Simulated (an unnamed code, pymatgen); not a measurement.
## Indexing a powder pattern

A single-phase powder gives the lines below with neutrons of λ = 1.1545 Å. Its formula is YFeBr5.

Calculated pattern (pymatgen): kinematic powder neutron diffraction, constant wavelength, bound coherent scattering lengths of natural elements, Lorentz factor 1/(sin² θ cos θ), nuclear scattering alone, isotropic B of 1.06 Å² (Y), 1.15 Å² (Br) and 1.38 Å² (Fe). Listed are lines of intensity 0.1 or more between 2° and 30°, the first 20.

```
2θ (°)      I
 9.734    0.1
12.674   90.4
13.802    4.8
14.324   85.0
14.809   81.9
19.170   14.2
19.539    0.1
20.297   85.4
20.467    6.7
22.721   14.3
23.195   23.6
24.650  100.0
25.506   84.1
25.515   92.5
27.230   15.4
27.809   36.0
28.585   10.1
28.877   41.3
29.372   29.0
29.491   32.0
```

Q: What are the crystal system, the lattice parameters and the possible space groups?

The lines index on orthorhombic axes, where 1/d² = h²/a² + k²/b² + l²/c². Least squares over the listed lines gives 1/a² = 0.034184, 1/b² = 0.012461 and 1/c² = 0.009140 Å⁻².

| 2θ (°) | 1/d² obs | hkl | 1/d² calc |
| --- | --- | --- | --- |
| 9.734 | 0.02160 | 011 | 0.02160 |
| 12.674 | 0.03656 | 002 | 0.03656 |
| 13.802 | 0.04333 | 101 | 0.04332 |
| 14.324 | 0.04665 | 110 | 0.04665 |
| 14.809 | 0.04984 | 020 | 0.04985 |
| 19.170 | 0.08321 | 112 | 0.08321 |
| 19.539 | 0.08641 | 022 | 0.08641 |
| 20.297 | 0.09317 | 121 | 0.09317 |
| 20.467 | 0.09472 | 013 | 0.09472 |
| 22.721 | 0.11645 | 103 | 0.11645 |
| 23.195 | 0.12129 | 031 | 0.12129 |
| 24.650 | 0.13674 | 200 | 0.13674 |
| 25.506 | 0.14624 | 004 | 0.14624 |
| 25.515 | 0.14634 | 130 | 0.14634 |
| 27.230 | 0.16629 | 123 | 0.16629 |
| 27.809 | 0.17330 | 202 | 0.17330 |
| 28.585 | 0.18290 | 132 | 0.18290 |
| 28.877 | 0.18658 | 220 | 0.18658 |
| 29.372 | 0.19289 | 114 | 0.19289 |
| 29.491 | 0.19442 | 033 | 0.19441 |

Cell: a = 5.4086 Å, b = 8.9581 Å, c = 10.4598 Å; volume 506.8 Å³. The axes may be named in another order, which changes the symbols below.

All indices obey h+k+l=2n, so the lattice is body-centred (I). The space group sets no further condition on zones or rows. Absences alone leave I222, I2_12_12_1, I2mm, Im2m, Imm2 and Immm; intensities must choose among them.

In the model, 2 formula units of YFeBr5 fill the cell, 36.2 Å³ a site, density 3.57 g/cm³.

The pattern was computed from this structure, YFeBr₅, Immm (no. 71):

```
site  atom    x       y       z  occupancy
  2c  Y/Fe    0       0     1/2    0.6/0.4
  2d    Br  1/2       0     1/2          1
  4i    Br    0       0  0.7747          1
  4h    Br    0  0.6918     1/2          1
  2a  Fe/Y    0       0       0    0.6/0.4
```

The structure is made up (other elements in a known structure type) and was relaxed with DFT (PBE) in that symmetry; it need not be stable. For this simulation it was changed by hand, without relaxation: 0.4 of the Fe on site 5 is exchanged with Y of site 1.

What the underlying runs cost (YFeBr5), all on 4 threads of Arm Neoverse V2, shared host:

| program | run | level | atoms | k-mesh | cutoff | wall time |
| --- | --- | --- | --- | --- | --- | --- |
| pymatgen | neutron powder pattern | – | – | – | – | 1.1 s |
| unnamed code | cell relaxation | PBE, spin-polarised | 7 | 6×6×6 | 420 eV | 95 s |

[Logs are printed without paths, hosts, clocks, repeated set-up lines and the standing remarks that a program may print on its own settings, such as how far it seeks lower states.]

[A formula made up here can match a known compound.]
